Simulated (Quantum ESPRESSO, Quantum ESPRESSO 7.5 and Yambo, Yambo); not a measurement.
**GeS (puckered monolayer (GeS type)): G0W0 with Yambo, start to end**

Wanted: ground state, empty states, screening and self-energy for GeS (puckered monolayer (GeS type)).

Program: Quantum ESPRESSO 7.5 and Yambo 5.3.0. Level of theory: PBE and many-body steps on it, plane waves. Results are calculated unless marked as measured.

### Step 1. The starting structure

The cell holds 4 atoms: 2 Ge and 2 S. Cell: a = 4.458 Å, b = 3.664 Å, c = 14.000 Å, α = 90.0°, β = 90.0°, γ = 90.0°. Vacuum lies along c.

The structure was relaxed with PBE. The runs that relaxed it are not among those shown.

### Step 2. Ground state

This step: Quantum ESPRESSO 7.5; DFT, PBE, plane waves, norm-conserving pseudopotentials.

The ground-state density comes first.

File pw.in:

```
&control
  calculation = 'scf'
  prefix = 'x'
  outdir = 'o'
  pseudo_dir = 'pseudo'
/
&system
  ibrav = 0
  nat = 4
  ntyp = 2
  ecutwfc = 116.0
  nbnd = 34
  force_symmorphic = .true.
/
&electrons
  conv_thr = 1e-10
  electron_maxstep = 80
  mixing_beta = 0.5
/
ATOMIC_SPECIES
  Ge 72.63 Ge.upf
  S 32.06 S.upf
CELL_PARAMETERS angstrom
  4.4582976740 0.0000000000 0.0000000000
  0.0000000000 3.6641674940 0.0000000000
  0.0000000000 0.0000000000 14.0000000000
ATOMIC_POSITIONS crystal
  Ge 0.1156622716 0.0000000000 0.5912361798
  S 0.4843377283 0.5000000000 0.5766555797
  Ge 0.6156622716 0.5000000000 0.4087631765
  S -0.0156622717 0.0000000000 0.4233437766
K_POINTS automatic
  8 10 1 0 0 0
```

Launch:

```console
OMP_NUM_THREADS=1 mpirun -n 8 pw.x -nk 8 -in pw.in > pw.out
```

Output:

```text
Program PWSCF v.7.5 starts

     This program is part of the open-source Quantum ESPRESSO suite
     for quantum simulation of materials; please cite
         "P. Giannozzi et al., J. Phys.:Condens. Matter 21 395502 (2009);
         "P. Giannozzi et al., J. Phys.:Condens. Matter 29 465901 (2017);
         "P. Giannozzi et al., J. Chem. Phys. 152 154105 (2020);
     in publications or presentations arising from this work. More details at
     Message from routine setup:
     using ibrav=0 with symmetry is DISCOURAGED, use correct ibrav instead

     G-vector sticks info

     bravais-lattice index     =            0
     lattice parameter (alat)  =       8.4250  a.u.
     unit-cell volume          =    1543.3663 (a.u.)^3
     number of atoms/cell      =            4
     number of atomic types    =            2
     number of electrons       =        56.00
     number of Kohn-Sham states=           34
     kinetic-energy cutoff     =     116.0000  Ry
     charge density cutoff     =     464.0000  Ry
     scf convergence threshold =      1.0E-10
     mixing beta               =       0.5000
     number of iterations used =            8  plain     mixing
     Exchange-correlation= PBE
                           (   1   4   3   4   0   0   0)

     celldm(1)=   8.424962  celldm(2)=   0.000000  celldm(3)=   0.000000
     celldm(4)=   0.000000  celldm(5)=   0.000000  celldm(6)=   0.000000

     crystal axes: (cart. coord. in units of alat)
               a(1) = (   1.000000   0.000000   0.000000 )
               a(2) = (   0.000000   0.821876   0.000000 )
               a(3) = (   0.000000   0.000000   3.140212 )

     reciprocal axes: (cart. coord. in units 2 pi/alat)
               b(1) = (  1.000000  0.000000  0.000000 )
               b(2) = (  0.000000  1.216729  0.000000 )
               b(3) = (  0.000000  0.000000  0.318450 )
     Pseudo is Norm-conserving + core correction, Zval = 22.0
     Generated using ONCVPSP code by D. R. Hamann
     Using radial grid of 1560 points,  6 beta functions with:
     Pseudo is Norm-conserving + core correction, Zval =  6.0
     Generated using ONCVPSP code by D. R. Hamann
     Using radial grid of 1146 points,  6 beta functions with:
     Ge               22.00    72.63000     Ge( 1.00)
     S                 6.00    32.06000     S ( 1.00)

      2 Sym. Ops. (no inversion) found

   Cartesian axes

     site n.     atom                  positions (alat units)
         1        Ge     tau(   1) = (   0.1156623   0.0000000   1.8566070  )
         2        S      tau(   2) = (   0.4843377   0.4109380   1.8108208  )
         3        Ge     tau(   3) = (   0.6156623   0.4109380   1.2836030  )
         4        S      tau(   4) = (  -0.0156623   0.0000000   1.3293892  )

     number of k points=    30
                       cart. coord. in units 2pi/alat
        k(    1) = (   0.0000000   0.0000000   0.0000000), wk =   0.0250000
        k(    2) = (   0.0000000   0.1216729   0.0000000), wk =   0.0500000
        k(    3) = (   0.0000000   0.2433457   0.0000000), wk =   0.0500000
        k(    4) = (   0.0000000   0.3650186   0.0000000), wk =   0.0500000
        k(    5) = (   0.0000000   0.4866915   0.0000000), wk =   0.0500000
        k(    6) = (   0.0000000  -0.6083643   0.0000000), wk =   0.0250000
        k(    7) = (   0.1250000   0.0000000   0.0000000), wk =   0.0500000
        k(    8) = (   0.1250000   0.1216729   0.0000000), wk =   0.1000000
        k(    9) = (   0.1250000   0.2433457   0.0000000), wk =   0.1000000
        k(   10) = (   0.1250000   0.3650186   0.0000000), wk =   0.1000000
     [... 18 further rows ...]
        k(   29) = (  -0.5000000   0.4866915   0.0000000), wk =   0.0500000
        k(   30) = (  -0.5000000  -0.6083643   0.0000000), wk =   0.0250000

     Dense  grid:   260591 G-vectors     FFT dimensions: (  60,  48, 192)

     Initial potential from superposition of free atoms

     starting charge      55.9983, renormalised to      56.0000
     Starting wfcs are   34 randomized atomic wfcs

     per-process dynamical memory:   227.8 Mb

     Self-consistent Calculation

     iteration #  1     ecut=   116.00 Ry     beta= 0.50

     Threshold (ethr) on eigenvalues was too large:
     Diagonalizing with lowered threshold

     total energy              =   -1162.75931525 Ry
     estimated scf accuracy    <       0.14385361 Ry

     iteration #  2     ecut=   116.00 Ry     beta= 0.50

     total energy              =   -1162.79179797 Ry
     estimated scf accuracy    <       0.03322592 Ry

     iteration #  3     ecut=   116.00 Ry     beta= 0.50

     total energy              =   -1162.79754366 Ry
     estimated scf accuracy    <       0.00293969 Ry

     iteration #  4     ecut=   116.00 Ry     beta= 0.50

     total energy              =   -1162.79774813 Ry
     estimated scf accuracy    <       0.00030225 Ry

     iteration #  5     ecut=   116.00 Ry     beta= 0.50

     total energy              =   -1162.79778380 Ry
     estimated scf accuracy    <       0.00001315 Ry

     iteration #  6     ecut=   116.00 Ry     beta= 0.50

     total energy              =   -1162.79778591 Ry
     estimated scf accuracy    <       0.00000287 Ry

     iteration #  7     ecut=   116.00 Ry     beta= 0.50

     total energy              =   -1162.79778649 Ry
     estimated scf accuracy    <       0.00000135 Ry

     iteration #  8     ecut=   116.00 Ry     beta= 0.50

     total energy              =   -1162.79778677 Ry
     estimated scf accuracy    <       0.00000009 Ry

     iteration #  9     ecut=   116.00 Ry     beta= 0.50

     total energy              =   -1162.79778679 Ry
     estimated scf accuracy    <          6.0E-09 Ry

     iteration # 10     ecut=   116.00 Ry     beta= 0.50

     total energy              =   -1162.79778679 Ry
     estimated scf accuracy    <          3.4E-10 Ry

     iteration # 11     ecut=   116.00 Ry     beta= 0.50

     End of self-consistent calculation

          k = 0.0000 0.0000 0.0000 ( 32589 PWs)   bands (ev):

  -163.5367-163.5367-110.6881-110.6881-110.6881-110.6881-110.6322-110.6322
   -24.4276 -24.4217 -24.4207 -24.4179 -24.3812 -24.3715 -24.3671 -24.3631
   -24.3530 -24.3476 -14.2022 -12.5178  -7.7769  -5.1517  -4.4065  -3.6753
    -3.0859  -1.7602  -1.7532  -0.3306   1.5857   2.6712   3.2719   4.0813
     4.1744   5.2560

          k = 0.0000 0.1217 0.0000 ( 32531 PWs)   bands (ev):

  -163.5367-163.5367-110.6881-110.6881-110.6881-110.6881-110.6322-110.6322
   -24.4266 -24.4215 -24.4205 -24.4184 -24.3808 -24.3716 -24.3674 -24.3637
   -24.3525 -24.3474 -14.1250 -12.4775  -7.8450  -5.3349  -4.3420  -3.6467
    -3.2297  -2.0284  -1.5454  -0.3759   1.6677   3.1000   3.1613   3.8885
     4.2470   5.5540

          k = 0.0000 0.2433 0.0000 ( 32570 PWs)   bands (ev):

  -163.5367-163.5367-110.6881-110.6881-110.6881-110.6881-110.6322-110.6322
   -24.4249 -24.4231 -24.4188 -24.4179 -24.3799 -24.3721 -24.3682 -24.3653
   -24.3512 -24.3469 -13.8995 -12.3811  -8.0428  -5.8806  -4.1439  -3.7380
    -3.2237  -2.2338  -1.3542  -0.5345   1.9144   2.3858   3.6123   3.6488
     4.5037   4.9938

          k = 0.0000 0.3650 0.0000 ( 32620 PWs)   bands (ev):

     [... further k-points ...]

     highest occupied, lowest unoccupied level (ev):    -0.2886    1.4569

!    total energy              =   -1162.79778679 Ry
     estimated scf accuracy    <          3.4E-11 Ry

     The total energy is the sum of the following terms:
     one-electron contribution =   -2430.80660536 Ry
     hartree contribution      =    1188.53428805 Ry
     xc contribution           =    -122.63909000 Ry
     ewald contribution        =     202.11362052 Ry

     convergence has been achieved in  11 iterations

     XML data file, charge density, pseudopotentials, collected wavefunctions

=------------------------------------------------------------------------------=
   JOB DONE.
=------------------------------------------------------------------------------=
```

It took 72 s on 8 MPI ranks of Arm Neoverse V2, shared host; peak memory 2.7 GiB.

Numbers from this step:

```
total energy               : -15820.6699 eV
gap                        : 1.745 eV
k of the valence top       : 0.375, 0, 0
k of the conduction bottom : 0, 0.4, 0
least direct gap           : 1.916 eV
```

The gap is indirect, with the least direct gap 0.17 eV higher.

### Step 3. Empty states on the mesh, 6×6×1 mesh, 92 bands

The sums over transitions need many empty states on a uniform mesh; this step solves for them.

Changes to pw.in since step 2:

```diff
@@ -1,3 +1,3 @@
 &control
-  calculation = 'scf'
+  calculation = 'nscf'
   prefix = 'x'
@@ -11,3 +11,3 @@
   ecutwfc = 116.0
-  nbnd = 34
+  nbnd = 92
   force_symmorphic = .true.
@@ -15,5 +15,6 @@
 &electrons
-  conv_thr = 1e-10
+  conv_thr = 1e-9
   electron_maxstep = 80
-  mixing_beta = 0.5
+  diago_full_acc = .true.
+  diago_thr_init = 5e-6
 /
@@ -32,2 +33,2 @@
 K_POINTS automatic
-  8 10 1 0 0 0
+  6 6 1 0 0 0
```

Launch:

```console
OMP_NUM_THREADS=1 mpirun -n 8 pw.x -nk 4 -in pw.in > pw.out
```

Output:

```text
[banner, memory and clock lines left out]
Program PWSCF v.7.5 starts

     Atomic positions and unit cell read from directory:
     o/x.save/

     Message from routine setup:
     using ibrav=0 with symmetry is DISCOURAGED, use correct ibrav instead

     bravais-lattice index     =            0
     lattice parameter (alat)  =       8.4250  a.u.
     unit-cell volume          =    1543.3663 (a.u.)^3
     number of atoms/cell      =            4
     number of atomic types    =            2
     number of electrons       =        56.00
     number of Kohn-Sham states=           92
     kinetic-energy cutoff     =     116.0000  Ry
     charge density cutoff     =     464.0000  Ry
     Exchange-correlation= PBE
                           (   1   4   3   4   0   0   0)

     celldm(1)=   8.424962  celldm(2)=   0.000000  celldm(3)=   0.000000
     celldm(4)=   0.000000  celldm(5)=   0.000000  celldm(6)=   0.000000

     crystal axes: (cart. coord. in units of alat)
               a(1) = (   1.000000   0.000000   0.000000 )
               a(2) = (   0.000000   0.821876   0.000000 )
               a(3) = (   0.000000   0.000000   3.140212 )

     reciprocal axes: (cart. coord. in units 2 pi/alat)
               b(1) = (  1.000000  0.000000  0.000000 )
               b(2) = (  0.000000  1.216729  0.000000 )
               b(3) = (  0.000000  0.000000  0.318450 )
     Pseudo is Norm-conserving + core correction, Zval = 22.0
     Generated using ONCVPSP code by D. R. Hamann
     Using radial grid of 1560 points,  6 beta functions with:
     Pseudo is Norm-conserving + core correction, Zval =  6.0
     Generated using ONCVPSP code by D. R. Hamann
     Using radial grid of 1146 points,  6 beta functions with:
     Ge               22.00    72.63000     Ge( 1.00)
     S                 6.00    32.06000     S ( 1.00)

      2 Sym. Ops. (no inversion) found

   Cartesian axes

     site n.     atom                  positions (alat units)
         1        Ge     tau(   1) = (   0.1156623   0.0000000   1.8566070  )
         2        S      tau(   2) = (   0.4843377   0.4109380   1.8108208  )
         3        Ge     tau(   3) = (   0.6156623   0.4109380   1.2836030  )
         4        S      tau(   4) = (  -0.0156623   0.0000000   1.3293892  )

     number of k points=    16
                       cart. coord. in units 2pi/alat
        k(    1) = (   0.0000000   0.0000000   0.0000000), wk =   0.0555556
        k(    2) = (   0.0000000   0.2027881   0.0000000), wk =   0.1111111
        k(    3) = (   0.0000000   0.4055762   0.0000000), wk =   0.1111111
[...]
[... 4 further rows ...]
        k(   15) = (  -0.5000000   0.4055762   0.0000000), wk =   0.1111111
        k(   16) = (  -0.5000000  -0.6083643   0.0000000), wk =   0.0555556

     Dense  grid:   260591 G-vectors     FFT dimensions: (  60,  48, 192)

     The potential is recalculated from file :
     o/x.save/charge-density

     Starting wfcs are   34 randomized atomic wfcs +   58 random wfcs

     Band Structure Calculation

     End of band structure calculation

          k = 0.0000 0.0000 0.0000 ( 32589 PWs)   bands (ev):

  -163.5367-163.5366-110.6881-110.6881-110.6880-110.6880-110.6321-110.6321
   -24.4275 -24.4217 -24.4207 -24.4179 -24.3812 -24.3715 -24.3670 -24.3630
   -24.3529 -24.3476 -14.2022 -12.5178  -7.7769  -5.1517  -4.4065  -3.6753
    -3.0859  -1.7602  -1.7532  -0.3306   1.5857   2.6713   3.2719   4.0813
[...]
23.6865  23.7837  23.9396  24.2597

          k = 0.0000 0.2028 0.0000 ( 32542 PWs)   bands (ev):

  -163.5367-163.5366-110.6881-110.6881-110.6880-110.6880-110.6321-110.6321
[...]
23.5595  24.0198  24.0897  24.2342

          k = 0.0000 0.4056 0.0000 ( 32620 PWs)   bands (ev):

  -163.5367-163.5366-110.6881-110.6881-110.6880-110.6880-110.6321-110.6321
[...]
18.8442  19.0751  19.1052  19.5228  19.9720  20.1439  20.7102  20.8113
    21.1434  21.4243  21.9901  22.2047  22.5032  22.6600  23.1383  23.2537
    23.4277  23.4406  23.9384  24.2085

          k = 0.0000-0.6084 0.0000 ( 32620 PWs)   bands (ev):

     [... further k-points ...]

     highest occupied, lowest unoccupied level (ev):    -0.3306    1.5439

     XML data file, pseudopotentials, collected wavefunctions
```

Run time: 50 s. Hardware: 8 MPI ranks; peak memory 1.7 GiB.

Numbers from this step:

```yaml
gap: 1.875 eV
k_of_the_valence_top: 0, 0, 0
k_of_the_conduction_bottom: 0, 0.3333, 0
least_direct_gap: 1.916 eV
k_points_computed: 16
lowest_point_of_the_top_converged_band_above_the_valence_top: 23.79 eV
```

On this mesh the gap is 1.875 eV. The earlier step found 1.745 eV, so this mesh misses an edge.

### Step 4. Conversion and set-up

This step: Yambo 5.3.0; conversion and set-up on PBE, plane waves, norm-conserving pseudopotentials.

The states are converted to the many-body program's format and the q mesh is built.

Launch:

```console
(cd o/x.save; p2y > p2y.log; mv SAVE ../..); yambo > setup.log
```

Output:

```text
 Yambo, version 5.3.0

 [02] CORE Variables Setup
 =========================

  [02.01] Unit cells
  ==================

  Cell kind             :  Unknown
  Atoms in the cell     :  Ge  S
  number of Ge atoms    :  2
  number of S  atoms    :  2

  List of atomic masses
  Mass of Ge    :  72.63000
  Mass of S     :  32.06000

  List of atomic coordinates    : [cc]
  Ge1       :   0.97445   0.00000  15.64184  order 1
  Ge2       :   5.18693   3.46214  10.81431  order 3
  S1       :   4.08053   3.46214  15.25610  order 2
  S2       :  -0.13195   0.00000  11.20005  order 4

  Alat factors          :   8.42496   6.92427  26.45617 [a.u.]
  Direct lattice volume :   1543.37    [a.u.]
  Direct lattice vectors:  A[ 1 ]  A[ 2 ]  A[ 3 ]
   A[ 1 ]:  1.000000  0.000000  0.000000  [iru]
   8.424962  0.000000  0.000000  [cc]
   A[ 2 ]:  0.000000  1.000000  0.000000  [iru]
   0.000000  6.924273  0.000000  [cc]
   A[ 3 ]:  0.000000  0.000000  1.000000  [iru]
    0.00000   0.00000  26.45617  [cc]

  Recip. lattice volume :  0.160720 [a.u.]
  Recip. lattice vectors:  B[ 1 ]  B[ 2 ]  B[ 3 ]
   B[ 1 ]:  1.000000  0.000000  0.000000  [iku]
   0.745782  0.000000  0.000000  [cc]
   B[ 2 ]:  0.000000  1.000000  0.000000  [iku]
   0.000000  0.907414  0.000000  [cc]
   B[ 3 ]:  0.000000  0.000000  1.000000  [iku]
   0.000000  0.000000  0.237494  [cc]

  [02.02] Symmetries
  ==================

  Inversion symmetry    : yes
  Spatial inversion     : no
  Inversion index       :  3
  K-space Time-reversal : yes
  Magnetic symmetries   : no
  Time-reversal derived K-space symmetries:   3   4
  Group table correct   : yes
  Symmetries units      :  [cc]

   [S 1]:  1.000000  0.000000  0.000000  0.000000  1.000000  0.000000  0.000000  0.000000  1.000000
   [S 2]:  1.000000  0.000000  0.000000  0.000000 -1.000000  0.000000  0.000000  0.000000  1.000000
   [S*3]: -1.000000 -0.000000 -0.000000 -0.000000 -1.000000 -0.000000 -0.000000 -0.000000 -1.000000
   [S*4]: -1.000000 -0.000000 -0.000000 -0.000000  1.000000 -0.000000 -0.000000 -0.000000 -1.000000

  [02.03] Reciprocal space
  ========================

  nG shells         :   33951
  nG charge         :  260591
  nG WFs            :   38121
  nC WFs            :   32620
  G-vecs. in first 80 shells:  [ Number ]
    1   3   5   7   9  13  17  19  23
    25   29   33   37   41   43   51   55   63
    67   75   79   81   83   87   91   99  103
[...]
341   343   351   359   363   367   375   383
  ...
  Shell energy in first 80 shells:  [ mHa ]
[...]
2178.71      2216.61      2229.13      2284.34      2351.85      2376.13      2494.27      2494.71      2502.86
    2531.06      2539.34      2562.44      2615.67      2629.94      2662.06      2696.04      2756.67      2759.18
    2787.39      2820.17      2871.99      2905.97      2914.56      2917.29      2940.16      2942.76
  ...

  [02.04] K-grid lattice
[...]
K [15]         [rlu]: -0.500000  0.333333  0.000000
         WF components:   32518
  K [16]         [rlu]: -0.500000 -0.500000  0.000000
         WF components:   32572

  [02.05] Energies & Occupations
  ==============================

  [X] === General ===
  [X] Electronic Temperature                        :  0.000000  0.000000 [eV K]
  [X] Bosonic    Temperature                        :  0.000000  0.000000 [eV K]
  [X] Finite Temperature mode                       : no
  [X] El. density                                   :  0.24486E+24 [cm-3]
  [X] Fermi Level                                   : -0.330635 [eV]

  [X] === Gaps and Widths ===
  [X] Conduction Band Min                           :  1.874563 [eV]
  [X] Valence Band Max                              :  0.000000 [eV]
  [X] Filled Bands                                  :  28
  [X] Empty Bands                                   :   29   92
  [X] Direct Gap                                    :  1.916338 [eV]
  [X] Direct Gap localized at k                     :  1
  [X] Indirect Gap                                  :  1.874563 [eV]
  [X] Indirect Gap between kpts                     :  1  3
  [X] Last valence band width                       :  1.086881 [eV]
  [X] 1st conduction band width                     :  1.756516 [eV]

  E @ K [ 1]:  [eV]
  -163.2060 -163.2060 -110.3575 -110.3574 -110.3574 -110.3574 -110.3015 -110.3015
[...]
occ @ K [ 1]
[...]
E @ K [ 2]:  [eV]
[...]
occ @ K [ 2]
[...]
E @ K [ 3]:  [eV]
[...]
occ @ K [ 3]
[...]
E @ K [ 8]:  [eV]
[...]
occ @ K [ 8]
[...]
E @ K [ 9]:  [eV]
[...]
occ @ K [ 9]
[...]
E @ K [10]:  [eV]
[...]
occ @ K [10]
[...]
E @ K [11]:  [eV]
[...]
occ @ K [11]
[...]
E @ K [12]:  [eV]
[...]
occ @ K [12]
[...]
E @ K [13]:  [eV]
[...]
occ @ K [13]
[...]
E @ K [14]:  [eV]
[...]
occ @ K [14]
[...]
E @ K [15]:  [eV]
[...]
occ @ K [15]
[...]
E @ K [16]:  [eV]
[...]
occ @ K [16]
[...]
0.000000  0.000000  0.000000  0.000000  0.000000  0.000000  0.000000  0.000000
   0.000000  0.000000  0.000000  0.000000  0.000000  0.000000  0.000000  0.000000

 [03] Transferred momenta grid and indexing
 ==========================================

 IBZ Q-points                                      :  16
 BZ  Q-points                                      :   36

 K/Q-points units:
 rlu = crystal or reduced units; cc = cartesian coordinates; iku = interal k-units

 Q [ 1]         [rlu]:  0.000000  0.000000  0.000000
 Q [ 2]         [rlu]:  0.000000  0.166667  0.000000
 Q [ 3]         [rlu]:  0.000000  0.333333  0.000000
[...]
Q [ 8]         [rlu]:  0.166667 -0.500000  0.000000
 Q [ 9]         [rlu]:  0.333333  0.000000  0.000000
 Q [10]         [rlu]:  0.333333  0.166667  0.000000
     [... 4 further rows ...]
 Q [15]         [rlu]: -0.500000  0.333333  0.000000
 Q [16]         [rlu]: -0.500000 -0.500000  0.000000

  [03.01] X indexes
  =================

   [03.01.01] Sigma indexes
   ========================

 [06] Game Over & Game summary
```

[end of part 1 of 2]

[Paths, hosts, dates, memory and timing lines, banners, echoed tables and standing remarks are left out of the program output.]

[Logs are printed without paths, hosts, clocks, repeated set-up lines and the standing remarks that a program may print on its own settings, such as how far it seeks lower states.]

[Runs of the session that timed out or met a known fault of the program may be left out.]

[Hosts, paths, dates, database ids (printed as entryN), source tags and the programs' standing remarks are cut or masked in the printed files.]
